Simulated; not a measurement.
# Screened interactions in WO2 (1T sheet), part 2 of 2

Aim: U, U′ and J for the W t2g shell of WO2 (1T sheet).

Non-magnetic LDA, then constrained RPA, plane waves, PAW.

So far. Step 3 (Constrained RPA: W t2g, bands v1 to c2, 6×6×1 mesh …): On the W t2g shell, screening brings the on-site interaction from 11.0 eV down to U = 4.10 eV.

## 4. Constrained RPA: W t2g + anion p, bands v7 to c2, 6×6×1 mesh, medium accuracy

Level of this step: constrained RPA on LDA, plane waves, PAW.

input.yaml reads:

```yaml
crystal:
  lattice:
    - [0.0, 2.02580621, 2.02580621]
    - [2.02580621, -2.02580621, 0.0]
    - [16.6235821, 16.6235821, -16.6235821]
  atoms:
    - { symbol: W, position: [0.0, 0.0, 0.3211981356] }
    - { symbol: O, position: [0.3333333333, 0.6666666667, 0.3618965553] }
    - { symbol: O, position: [0.6666666667, 0.3333333333, 0.2804997158] }
  periodic: [true, true, false]
kpoints:
  mp_grid: { grid: [12, 12, 1] }
hamiltonian:
  xc: lda
scf:
  occupations: { method: gaussian, width: 0.08 }
  n_extra_bands: 19
  max_iter: 150
  lower_state_search: "off"
output:
  crpa:
    kmesh: [6, 6, 1]
    target_bands: [v7, c2]
    projections:
      - { species: W, l: d, shell: 5, orbitals: [dxz, dyz, dxy] }
      - { species: O, l: p, shell: 2 }
  local_orbitals:
    kmesh: [12, 12, 1]
    orbitals:
      - { species: W, l: d, shell: 5, orbitals: [dxz, dyz, dxy] }
      - { species: O, l: p, shell: 2 }
    window: { bands: [v7, c2] }
    seedname: lo
```

Run with:

```sh
> dft run input.yaml --threads 4 --pin off --max-ram 14745MiB --backend cpu --events-out ev --progress --plain --runs-dir out
```

Numbers of over 12 decimals in the logs are rounded to 6 here.

The log of the run:

```text
[...]
Crystal: 3 atoms, lattice volume = 204.664 Å³
Basis set: ecut = 420 eV, 4021 PW (Γ)
Bands: 32, of which v1, the nominal top of the filled ones, is band 13 counted from 1 (12 counted from 0)
Symmetry: 12 space group operations
[...]
k-points: 19 of 144
[...]
SCF iter   1: F=—  HF=-11240.163049 eV  |F-HF|=—  |Δ(HF+E_count)|=         —  Δρ=9.88e-3  dr2=2.02e-1  ethr=1.77e-3  ⟨swp⟩=11.9  Hψ=5008  notcnv=0  defer=151
[...]
SCF iter   6: F=-11240.125039 eV  HF=-11240.125039 eV  |F-HF|=2.15e-7  |Δ(HF+E_count)|=   6.36e-6  Δρ=6.40e-6  dr2=4.72e-8  ethr=3.85e-10  ⟨swp⟩=21.9  Hψ=7685  notcnv=0
SCF 1 converged in 6 iterations: F = -11240.125039 eV  dr2 = 4.72e-8
[...]
cRPA screening: q 1/36
cRPA screening: q 2/36
cRPA screening: q 6/36 (q-point 3)
cRPA screening: q 10/36 (q-point 4)
cRPA screening: q 12/36 (q-point 8)
cRPA screening: q 14/36 (q-point 9)
cRPA screening: q 18/36 (q-point 10)
cRPA screening: q 22/36 (q-point 11)
cRPA screening: q 26/36 (q-point 12)
cRPA screening: q 28/36 (q-point 15)
cRPA screening: q 30/36 (q-point 16)
cRPA screening: q 34/36 (q-point 17)
cRPA screening: q 36/36 (q-point 22)
SCF converged after 6 iterations
Free energy (F): -11240.125039 eV
[...]
Internal energy: -11240.119530 eV  (E = F + TS)
E sigma→0 (E₀):  -11240.122285 eV
Entropy (-TS):   -0.005509 eV (-1.836 meV/atom)
Fermi energy:    -6.135394 eV
[...]
--- Band table (eV; the first three rows and the last of 19) ---
  k-point 0: bands = [... 9 lower, -10.6369, -9.7560, -9.7560, -6.6640, -6.6640, -5.3871, -2.4911, -1.4824, ... 15 higher]
  k-point 1: bands = [... 9 lower, -10.4308, -10.2584, -9.9573, -6.6861, -6.4078, -5.3558, -2.1571, -1.7453, ... 15 higher]
  k-point 2: bands = [... 9 lower, -11.4010, -10.3441, -10.0514, -6.8692, -5.8253, -5.1964, -2.2259, -1.2685, ... 15 higher]
  k-point 18: bands = [... 9 lower, -11.6507, -11.6507, -10.8316, -5.3461, -5.1433, -5.1433, -0.4449, -0.4449, ... 15 higher]
  the weakly bound empty levels are not read free of the cell's end (no_gap_told)
[...]
χ-basis size per q: N_G = 729..750
[...]
Each shell's averages of U are screened by what lies outside the whole window alone: parameters of one model of all the shells.
    Site 0, 5D, 3 of 5 d orbitals (Wannier functions 1, 2, 3; wannier90's mr 2, 3, 5):
      screened: U = 6.4037 eV, U' = 5.5027 eV, J = 0.4484 eV
      screened, to within: U = 1.5e-2 eV, U' = 1.5e-2 eV, J = 6.6e-4 eV
      bare: V = 13.6883 eV, V' = 12.5090 eV, J = 0.6008 eV
    Site 1, 2P, 3 of 3 p orbitals (Wannier functions 4, 5, 6; wannier90's mr 1, 2, 3):
      screened: U = 7.9557 eV, U' = 6.5005 eV, J = 0.6925 eV
      screened, to within: U = 3.1e-2 eV, U' = 3.1e-2 eV, J = 1.1e-3 eV
      bare: V = 18.5694 eV, V' = 16.6500 eV, J = 0.9262 eV
    Site 2, 2P, 3 of 3 p orbitals (Wannier functions 7, 8, 9; wannier90's mr 1, 2, 3):
      screened: U = 7.9557 eV, U' = 6.5005 eV, J = 0.6925 eV
      screened, to within: U = 3.1e-2 eV, U' = 3.1e-2 eV, J = 1.1e-3 eV
      bare: V = 18.5694 eV, V' = 16.6500 eV, J = 0.9262 eV
[...]
```

The job ended after 2.5 min (4 threads of Arm Neoverse V2, shared host; peak memory 1.5 GiB).

This step gave:

| Quantity | Value |
| --- | --- |
| U | 6.404 eV |
| U prime (inter-orbital) | 5.503 eV |
| J | 0.4484 eV |
| bare V | 13.69 eV |
| bare J | 0.6008 eV |
| stated bound on U | 0.01497 eV |
| U over bare V | 0.4678 |
| electrons in the window | 14.00 |
| head of the constrained inverse dielectric matrix | 0.7933 |
| least eigenvalue of the projection's overlap | 0.6045 |
| target functions | 9 |
| bands in the sums | 30 |
| r.m.s. miss of the model bands | 3.74e-4 eV |
| width of the target bands | 11.86 eV |
| weight of the projected orbitals in the window | 0.9547 |

On the W t2g shell, screening brings the on-site interaction from 13.7 eV down to U = 6.40 eV.

Kanamori averages over each shell's functions. Crpa shells, by row:

```tsv
site	element	shell	orbitals	U (eV)	U' (eV)	J (eV)	bare V (eV)	bare V' (eV)	bare J (eV)	bound on U (eV)
1	W	5D	3	6.404	5.503	0.4484	13.69	12.51	0.6008	0.01497
2	O	2P	3	7.956	6.5	0.6925	18.57	16.65	0.9262	0.03089
3	O	2P	3	7.956	6.5	0.6925	18.57	16.65	0.9262	0.03089
```

Density-density elements U_iijj, eV. U matrix, by row:

```tsv
orbital	W1 dxz	W1 dyz	W1 dxy	O2 pz	O2 px	O2 py	O3 pz	O3 px	O3 py
W1 dxz	6.404	5.503	5.503	3.476	3.951	3.412	3.951	3.476	3.412
W1 dyz	5.503	6.404	5.503	3.17	3.545	3.17	3.951	3.412	3.476
W1 dxy	5.503	5.503	6.404	3.412	3.951	3.476	3.545	3.17	3.17
O2 pz	3.476	3.17	3.412	7.956	6.5	6.5	2.914	2.973	2.792
O2 px	3.951	3.545	3.951	6.5	7.956	6.5	2.973	2.914	2.792
O2 py	3.412	3.17	3.476	6.5	6.5	7.956	2.792	2.792	2.676
O3 pz	3.951	3.951	3.545	2.914	2.973	2.792	7.956	6.5	6.5
O3 px	3.476	3.412	3.17	2.973	2.914	2.792	6.5	7.956	6.5
O3 py	3.412	3.476	3.17	2.792	2.792	2.676	6.5	6.5	7.956
```

Exchange elements U_ijji, eV. J matrix, by row:

```tsv
orbital	W1 dxz	W1 dyz	W1 dxy	O2 pz	O2 px	O2 py	O3 pz	O3 px	O3 py
W1 dxz	-	0.448	0.448	0.053	0.117	0.012	0.117	0.053	0.012
W1 dyz	0.448	-	0.448	0.006	0.034	0.006	0.117	0.012	0.053
W1 dxy	0.448	0.448	-	0.012	0.117	0.053	0.034	0.006	0.006
O2 pz	0.053	0.006	0.012	-	0.692	0.692	0.002	0.008	0.001
O2 px	0.117	0.034	0.117	0.692	-	0.692	0.008	0.002	0.001
O2 py	0.012	0.006	0.053	0.692	0.692	-	0.001	0.001	0
O3 pz	0.117	0.117	0.034	0.002	0.008	0.001	-	0.692	0.692
O3 px	0.053	0.012	0.006	0.008	0.002	0.001	0.692	-	0.692
O3 py	0.012	0.053	0.006	0.001	0.001	0	0.692	0.692	-
```

Projected local orbitals of the target window. Electronic bands along the path, in eV, zero at the Fermi level; # counts the bands kept:

```tsv
point	#4	#5	#6	#7	#8	#9
Γ	-4.50	-3.62	-3.62	-0.53	-0.53	0.75
halfway	-6.33	-4.46	-3.84	-1.05	1.00	1.28
M	-5.94	-4.34	-4.21	-1.66	2.54	2.71
halfway	-5.51	-5.40	-4.44	-0.74	1.84	2.09
K	-5.52	-5.52	-4.70	0.79	0.99	0.99
halfway	-5.65	-5.40	-3.83	-0.23	-0.03	2.12
Γ	-4.50	-3.62	-3.62	-0.53	-0.53	0.75
```

The same for Kohn-Sham, solved directly:

```tsv
point	#4	#5	#6	#7	#8	#9
Γ	-4.50	-3.62	-3.62	-0.53	-0.53	0.75
M	-5.94	-4.34	-4.21	-1.67	2.54	2.71
K	-5.52	-5.52	-4.70	0.79	0.99	0.99
Γ	-4.50	-3.62	-3.62	-0.53	-0.53	0.75
```

The first set of electronic bands as a text plot (rows in eV, shown from -8.0 to 2.7 only):

```
    2.5 |               ***********          *******
    2.0 |             ****      *****               **
    1.6 |           **              **     **         ***
    1.1 |       ****                  *****              **
    0.7 |*********                      *****              ******
    0.3 |     **                      **   *******
   -0.2 |   **                       *            **************
   -0.6 |*********                 **                    ********
   -1.1 |         ****          ***
   -1.5 |             **********
   -2.0 |
   -2.4 |
   -2.9 |
   -3.3 |
   -3.8 |***********                                *******  ****
   -4.2 | ********  ***************            *****       *****
   -4.7 |*        ****         *** ************          ****   *
   -5.1 |     **                  *                   *****
   -5.5 |       **      **      *************************
   -6.0 |             **  ******   ***       *****
   -6.4 |         ******  *********  ***   *********
   -6.9 |   **********************      ***         *********
   -7.3 |*********                ***********************  ******
   -7.8 |     ******                  **   ****************
         Γ                   M           K                      Γ
```

Onsite levels, by row:

```tsv
orbital	level less Fermi level (eV)
W1 dxz	-1.238
W1 dyz	-1.238
W1 dxy	-1.238
O2 pz	-5.116
O2 px	-5.116
O2 py	-5.116
O3 pz	-5.116
O3 px	-5.116
O3 py	-5.116
```

Largest distinct elements between sites. Hoppings, by row:

```tsv
from	to	cell	distance (Å)	t (eV)
W1 dyz	O3 py	0 0 0	2.027	-1.565
W1 dxz	W1 dxz	-1 -1 0	2.865	-1.139
O2 pz	O3 pz	1 1 0	4.054	0.9728
W1 dxz	W1 dyz	0 -1 0	2.865	-0.4274
W1 dxy	W1 dxy	-1 -1 0	2.865	0.3357
O3 pz	O2 px	0 0 0	2.869	0.2056
O3 px	O2 px	-1 -1 0	4.054	-0.1961
W1 dyz	O2 py	-2 -1 0	4.53	-0.1588
W1 dyz	O3 pz	0 0 0	2.027	0.1423
W1 dxz	W1 dxz	-2 -2 0	5.73	0.1132
O3 pz	O3 pz	1 0 0	2.865	0.1122
O2 px	O3 px	-1 0 0	2.869	0.1008
```

## 5. The windows together

Times are wall times on 4 threads of Arm Neoverse V2, shared host, good to a factor of about two.

```tsv
target	bands	functions	width (eV)	bare V (eV)	U (eV)	U′ (eV)	J (eV)	U/V	time
W t2g	v1–c2	3	4.38	11.02	4.10	3.50	0.28	0.37	42 s
W t2g + anion p	v7–c2	9	11.86	13.69	6.40	5.50	0.45	0.47	2.5 min
```

## 6. Summary of results

* W t2g: U 4.10 eV, U′ 3.50 eV, J 0.28 eV, bare V 11.0 eV
* W t2g + anion p: U 6.40 eV, U′ 5.50 eV, J 0.45 eV, bare V 13.7 eV
* method: constrained RPA on non-magnetic LDA, 6×6×1 mesh, static; search for lower states off

In words: For W t2g, screening cuts the on-site interaction from 11.02 eV to 4.10 eV (37 %), while J goes only from 0.39 eV to 0.28 eV: the monopole is screened far more than the multipoles. U − 2J differs from U′ by +0.04 eV, so the Kanamori relation holds well. U is 0.94 times the width of the target bands. With the window W t2g + anion p U becomes 6.40 eV and the bare V 13.69 eV, so U/V goes from 0.37 to 0.47. The parent state is non-magnetic and the interaction static (zero frequency); U depends on the window and the orbitals, so it belongs to this model alone. The bands cross the Fermi level under this constraint, which need not be the crystal's state: magnetic order, correlation or a lattice distortion may open a gap. Spin-orbit coupling, which is strong for atoms this heavy, is left out. A window that holds the anion p bands defines a model with explicit ligands; its U belongs to that model and is not the U of DFT+U.

[Paths, hosts, dates, memory and timing lines, banners, echoed tables and standing remarks are left out of the program output.]

[Logs are printed without paths, hosts, clocks, repeated set-up lines and the standing remarks that a program may print on its own settings, such as how far it seeks lower states.]

[Runs of the session that timed out or met a known fault of the program may be left out.]

[Hosts, paths, dates, database ids (printed as entryN), source tags and the programs' standing remarks are cut or masked in the printed files.]
